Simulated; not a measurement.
# H_i (antibonding, by N) (−1) in a 54-atom cell of GaN (F-43m), part 2 of 2

Wanted: the geometry of H_i (antibonding, by N) at charge −1 in GaN (F-43m), and the states that it brings. We take a cell of 54 host atoms with 1 H put in.

Plane-wave PAW DFT, PBE; relaxation and single points of a defect supercell at fixed charge in a uniform background.

So far: The starting structure; Geometry, PBE.

## (3) Levels and charges at this geometry

Level of this step: plane-wave PAW DFT, PBE; single point of a charged defect supercell on the structure relaxed with PBE; PAW set soft_1.

The relaxed structure is kept and the sampling changed to a 2×2×2 shifted mesh. This run also reports how far each state near the gap is spread.

The sampling is now a 2×2×2 shifted mesh.

qm1.point/input.yaml

```yaml
crystal:
  checkpoint: "../qm1.relax_smeared.run"
  host: checkpoint
total_charge: -1
basis:
  ecutwfc: 420
  xc_grid: 2
hamiltonian:
  xc: pbe
  pseudopotentials: { kind: paw, paw: { folder: soft_1 } }
kpoints:
  mp_grid: { grid: [2, 2, 2], shift: [0.5, 0.5, 0.5] }
scf:
  occupations: { method: fermi_dirac, width: 0.01 }
  max_iter: 60
output:
  forces: true
  eigenvalues: true
  charged_corrections:
    epsilon: 6.0
    static_epsilon: 10.56
    defect_position: [0.460735, 0.284462, 0.460735]
  eigenstates: { localisation: true }
  populations: true
  band_densities: [{ bands: [v1, v1] }, { bands: [c1, c1] }]
  write_density: true
  write_potential: true
  volumetric_format: npy
checkpoint:
  read: "../qm1.relax_smeared.run"
  write: "../qm1.point.run"
  compress: false
  write_wavefunctions: false
  write_every: 100000
```

On the command line:

```bash
dft run input.yaml --threads 4 --pin off --max-ram 7536MiB --backend cpu --events-out ev --progress --plain --runs-dir out
```

Numbers of over 12 decimals in the logs are rounded to 6 here.

Log:

```text
[...]
crystal.checkpoint: the structure is that of <dir>, a `relax` run, at its step 9: its result, under pbe at a charge of -1 e; 55 atoms read, 0 with a starting moment; crystal.structure_sha256 for this input is
[...]
Crystal: 55 atoms, lattice volume = 635.339 Å³
Basis set: ecut = 420 eV, 12387 PW (Γ), exchange–correlation on 144×144×144 points (8 copies of the dense FFT grid, shifted against one another)
Bands: 299, of which v1, the nominal top of the filled ones, is band 244 counted from 1 (243 counted from 0)
Symmetry: 1 space group operations
[...]
k-points: 4 of 8 (time reversal used)
[...]
SCF iter   9: F=-112534.502771 eV  HF=-112534.502771 eV  |F-HF|=5.67e-8  |Δ(HF+E_count)|=   1.08e-7  Δρ=2.42e-6  dr2=2.04e-8  ethr=2.05e-11  ⟨swp⟩=7.0  Hψ=6981  notcnv=0
SCF 1 converged in 9 iterations: F = -112534.502771 eV  dr2 = 2.04e-8
[...]
SCF converged after 9 iterations
Free energy (F): -112534.502771 eV
[...]
Internal energy: -112534.502771 eV  (E = F + TS)
E sigma→0 (E₀):  -112534.502771 eV
Fermi energy:    12.578327 eV
[...]
--- Forces (eV/Å), atoms counted from 1 ---
  atom   1  Ga    -0.01235872     0.03014337    -0.01270157
  atom   2  N      0.03021622    -0.05584302     0.03051836
  [... 19 atoms left out ...]
  atom  22  N      0.06280254     0.11224138     0.06277843
  [... 1 atom left out ...]
  atom  24  N     -0.08124838    -0.04373470     0.05169025
  [... 2 atoms left out ...]
  atom  27  Ga     0.10490002     0.01939668     0.10476804
  atom  28  N      0.21774039    -0.22887077     0.21175780
  atom  29  Ga    -0.02648489    -0.10918251     0.09696322
  [... 9 atoms left out ...]
  atom  39  Ga     0.03622583     0.01400095    -0.02784144
  atom  40  N      0.05147050    -0.04340896    -0.08113533
  atom  41  Ga    -0.02496276    -0.03557319    -0.02396353
  [... 3 atoms left out ...]
  atom  45  Ga     0.09351892    -0.10591374    -0.02657733
  [... 9 atoms left out ...]
  atom  55  H     -0.23899552     0.23357781    -0.23639038
  max |Σ_I F_I| component: 2.59e-5 eV/Å
--- Charged-cell corrections in eV (Makov–Payne, q = -1.000 e, ε = 6.000 of the electrons, 10.560 with the ions) ---
[...]
E_corr1          = +0.403158  (monopole, q²α_M/2εL)
  F Makov-Payne    = n/a  (the rows are of the electrons' constant alone; dft place-levels tells what screens the charge)
[...]
--- Band table (eV) ---
[...]
[... further k-points left out ...]
--- Löwdin populations: 55 sites ---
  site symbol       q [e]
     0     Ga     12.2534
     1      N      5.7637
  [... 19 atoms left out ...]
    21      N      5.7714
  [... 1 atom left out ...]
    23      N      5.7713
  [... 2 atoms left out ...]
    26     Ga     12.2487
    27      N      5.7614
    28     Ga     12.2495
  [... 9 atoms left out ...]
    38     Ga     12.2650
    39      N      5.7713
    40     Ga     12.2654
  [... 3 atoms left out ...]
    44     Ga     12.2495
  [... 9 atoms left out ...]
    54      H      0.7080
  spilling = 0.001510 (of n_electrons = 488.000000)
--- Band densities, each state counted as filled ---
  window                                       electrons  max residual (eV)  cut levels
  bands: [v1, v1]                               2.000000            9.3e-10           0
  bands: [c1, c1]                               2.000000             3.7e-4           0
```

Run time: 65 s. Hardware: 4 threads of Arm Neoverse V2, shared host; peak memory 3.6 GiB.

Reading the cycles: dr2 is the Hartree energy of the density residual (eV), the measure of convergence; HF is the Harris–Foulkes estimate of the energy, which meets the free energy F at convergence.

Under PBE at a 2×2×2 shifted mesh the largest force component on this structure is 0.33 eV/Å, so it isn't at rest in these settings.

From eigenstates.tsv, first k-point; energies on the run's zero. The participation number counts the atoms that a state is spread over, of 55; bands count from 0.

| spin | band | energy (eV) | occupation | participation | largest share on | share |
| --- | --- | --- | --- | --- | --- | --- |
| both | 238 | 8.536 | 2.00 | 32.8 | N40 | 0.05 |
| both | 239 | 8.728 | 2.00 | 34.6 | N54 | 0.05 |
| both | 240 | 8.738 | 2.00 | 36.1 | N2 | 0.04 |
| both | 241 | 9.138 | 2.00 | 32.4 | N14 | 0.04 |
| both | 242 | 9.174 | 2.00 | 34.3 | N4 | 0.04 |
| both | 243 | 11.421 | 2.00 | 52.7 | Ga33 | 0.03 |
| both | 244 | 12.782 | 0.00 | 11.6 | Ga33 | 0.25 |
| both | 245 | 13.133 | 0.00 | 51.1 | Ga33 | 0.04 |
| both | 246 | 13.311 | 0.00 | 49.5 | Ga33 | 0.04 |
| both | 247 | 13.351 | 0.00 | 49.4 | Ga7 | 0.03 |
| both | 248 | 13.362 | 0.00 | 49.3 | Ga33 | 0.04 |

Under PBE at the first k-point of a 2×2×2 shifted mesh, the highest filled state is spread over 53 of 55 atoms, and the lowest empty one, 1.36 eV above it, is spread over 12 of 55 atoms.

Löwdin populations of the atoms near the centre, and their excess over far atoms of the same element, which can also hold differences between inequivalent host sites (the log counts sites from 0):

| atom | distance from the centre (Å) | electrons | excess |
| --- | --- | --- | --- |
| H55 | 0.36 | 0.708 | - |
| N28 | 0.67 | 5.761 | -0.003 |
| Ga45 | 2.02 | 12.249 | -0.006 |
| Ga29 | 2.02 | 12.249 | -0.006 |
| Ga27 | 2.03 | 12.249 | -0.007 |
| N40 | 2.45 | 5.771 | 0.007 |
| N24 | 2.45 | 5.771 | 0.007 |
| N22 | 2.46 | 5.771 | 0.007 |

Smooth density of the highest filled band in the ac plane at fractional y = 0.284, through the centre, with atoms of Ga and H within 0.45 Å of it.

Ten even steps from '0' (0.04 × 1e-2 Å⁻³) to '9' (1.22 × 1e-2 Å⁻³), each cell a mean:
```
223332233223322222112222223
222233333222222222111222222
100112332110112221100011221
100001233100001121100000122
100000133200000122100000122
210000122210000022210000012
111000021021000011111000011
012110122113210111012110111
112221122222211112112221122
111121111101111111111222222
100011111000001111000012222
100000111003410111000001222
200000122104961012100000123
310000123201452012210000123
222100122221010012221000122
013211221022100012102211122
223332333123211112212332233
212233333222221111211233332
100012332110011111100112332
100001233100000121000001232
200000133200000122100000133
310000123310000022210000123
121000122221000011121000122
013211122013211121012211122
```
Columns run along a (9.6 Å), rows up along c (9.6 Å). Atoms in or near the plane, at fractional coordinates: Ga at (0.00, 0.00), Ga at (0.00, 0.33), Ga at (0.00, 0.67), Ga at (0.33, 0.00), Ga at (0.33, 0.33), Ga at (0.33, 0.68), Ga at (0.67, 0.00), Ga at (0.68, 0.33), Ga at (0.67, 0.67), H at (0.48, 0.48).

Smooth density of the lowest empty band in the ac plane at fractional y = 0.284, through the centre, with atoms of Ga and H within 0.45 Å of it.

Ten even steps from '0' (0.02 × 1e-2 Å⁻³) to '9' (1.24 × 1e-2 Å⁻³), each cell a mean:
```
111344443111233444222333333
211346664211234454322344443
210135775310123444321234443
210014676410012343210012443
210001466420000133210001343
100000233320000011110000232
100000112321000000111001222
110000111211111110111222332
210000110000111111001234444
310001111000112221100234454
210001110011112221100123444
210000110013311121100012343
210000110004951111100000233
100000111001552011100000011
100012222100111000112111111
111234553410000000232443321
111356785321000010123566543
212356888531111111112577654
211135677531111111111246664
200013565410000110000013554
200001344310000000000001243
110000122110000000000000122
110000111100000111100001111
111222221111222221111222221
```
Columns run along a (9.6 Å), rows up along c (9.6 Å). Atoms in or near the plane, at fractional coordinates: Ga at (0.00, 0.00), Ga at (0.00, 0.33), Ga at (0.00, 0.67), Ga at (0.33, 0.00), Ga at (0.33, 0.33), Ga at (0.33, 0.68), Ga at (0.67, 0.00), Ga at (0.68, 0.33), Ga at (0.67, 0.67), H at (0.48, 0.48).

Valence density in the ac plane at fractional y = 0.284, through the centre, with atoms of Ga and H within 0.45 Å of it. It is the smooth field of the valence electrons, not physical close to the nuclei.

Ten steps, logarithmic in the rise over the least value, from '_' (0.05 × 1e0 e/Å³) to '@' (8.18 × 1e0 e/Å³), each cell a mean:
```
**##++--..____::==**##++--..____::==**##++--..____..==
--==--::..______..--==--::..______..--==--::..______..
..::::::..________..::::::..________..::::::..________
....::::::..........::::::....______....::::....______
::::::::::::::----::::::::::::..::::::::::::::::::::::
==--::::::::--==**++--::::::::::--====--::::::::::--++
%%**--::..::::++%%@@##--::::::::==##%%**--::::::::==##
@@%%++::......--##@@%%++::......--##@@%%++::......--##
**##++--..____..--++**==::..____..==**##++--..____::==
--==--::..______..::----::..______..--==--::..______..
..::::::..________::--==--::________..::::::..________
....::::....____..::--++++==::..____....::::....______
::::::::::::..::::::--++****==::::::::::::::::::::::::
==--::::::::::--==----==****==----====--::::::::::--==
%%**--::::::--++####++----====----**%%##==::::::::==##
@@%%++::....::==%%@@%%==::::::::--**@@@@**--....::--##
####++--..__..::++%%##++::..____..--**%%##==::....::==
--====::..____..::======::..______..--====--::______..
..::::::..______..::::::::..________..::::::..________
....::::::..____....::::::....______....::::::....____
::::::::::::::::::::::::::::::..::::::::::::::::::::::
==--::::::::::--====--::::::::::--====--::::::::::--==
%%**--::::::::==##%%**--::::::::==##%%**--::::::::==##
@@%%++::....::--##@@@@++::......--##@@%%++::......--##
```
Columns run along a (9.6 Å), rows up along c (9.6 Å). Atoms in or near the plane, at fractional coordinates: Ga at (0.00, 0.00), Ga at (0.00, 0.33), Ga at (0.00, 0.67), Ga at (0.33, 0.00), Ga at (0.33, 0.33), Ga at (0.33, 0.68), Ga at (0.67, 0.00), Ga at (0.68, 0.33), Ga at (0.67, 0.67), H at (0.48, 0.48).

## (4) Summary of results

| Property | Result |
| --- | --- |
| charge | −1 |
| total moment | none, the run has no spin polarisation |
| energy gained in the first finished relaxation of this state as set up | 1.97 eV, from the start as set up |
| largest displacement from the places given at the start | 0.38 Å |
| neighbours of H55 | N 1.03, Ga 2.12, Ga 2.12, Ga 2.12, N 2.24, N 2.24, N 2.24 Å |
| highest filled state at the first k-point | spread over 53 of 55 atoms |
| lowest empty state at the first k-point | 1.36 eV above it, spread over 12 of 55 atoms |

In words: At charge −1 the cell relaxes by 1.97 eV from its start (a figure that depends in part on that start) in its first finished relaxation; after the last one (PBE) atoms stand up to 0.38 Å from the places given at the start; at the first k-point the highest filled state is spread over 53 of 55 atoms and the lowest empty one lies 1.36 eV above it. The energy fell by 1.974 eV from the randomly displaced start; against the sites as typed, N28 ends farthest off, by 0.38 Å, once the mean shift is taken out. What this leaves open: PBE makes the gap too small and tends to spread out bound carriers; force components of up to 0.33 eV/Å remain in a run at the final settings.

[Logs are printed without paths, hosts, clocks, repeated set-up lines and the standing remarks that a program may print on its own settings, such as how far it seeks lower states.]

[Hosts, paths, dates, database ids (printed as entryN), source tags and the programs' standing remarks are cut or masked in the printed files.]

[A defect's name tells the site on which it was built; relaxed atoms can leave that site.]

[For some hosts the program warned that the k-mesh of the response run may be too coarse for force constants and the static dielectric constant; such warnings are not shown here.]
